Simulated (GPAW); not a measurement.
Entries from a set of simulations; values are calculated unless marked as measured.

Near-edge structure at the Ga K edge of zinc-blende (GaAs)₁₋ₓ(GaP)ₓ at x = 0.5. The cell holds 16 atoms: 8 Ga, 4 As and 4 P. Cell: a = 7.852 Å, b = 7.852 Å, c = 7.852 Å, α = 60.0°, β = 60.0°, γ = 60.0°. 16-atom zinc-blende cell, 4 of 8 As sites taken by P at random, lattice constants typed for the ends and interpolated (Vegard), atoms relaxed. The calculation used X-ray absorption from dipole matrix elements to empty bands, plane-wave PAW PBE (and 2 further levels or steps) in GPAW 26.7.0, with absorber element Ga, edge K, core hole XCH, cutoff 400 eV, 3×3×3 k-mesh, smearing width 0.04 eV, charge keyword -1 e, hole distance 7.852 Å, k mesh spectrum 4×4×4, empty bands 175, core width tabulated 1.82 eV in one of its runs. The absorber and edge are Ga K, atom 1 of the ground-state input (counted from 1), the surroundings are 2 P at 2.37 Å and 2 As at 2.43 Å (distorted tetrahedral) and the highest intensity below 24 eV is 4.0 eV above the zero, height 1.78. It took 4 runs, 7.3 min in all on 4 MPI ranks of Arm Neoverse V2, shared host (the runs of this entry). The Ga K edge of atom 1, with 2 P at 2.37 Å and 2 As at 2.43 Å (distorted tetrahedral), has its highest intensity of the first 24 eV at 4.0 eV above the zero, 1.8 times the mean level of the first 20 eV (Gaussian full width 1.82 eV up to 4 eV, rising linearly to 3.5 eV at 25 eV). The script folds with a Gaussian, whereas the core hole's own line is a Lorentzian, so the onset is too steep and the first peak too high.

[Hosts, paths, dates, database ids (printed as entryN), source tags and the programs' standing remarks are cut or masked in the printed files.]

[Lists of maxima count a maximum above −3 eV only where it reaches 4 % of the highest in the window and stands out from its surroundings by 2 % of it (1.5 % where it reaches 55 %); shoulders and weaker maxima are passed over, and of the rest the first, up to two pre-edge ones and the few strongest are named.]
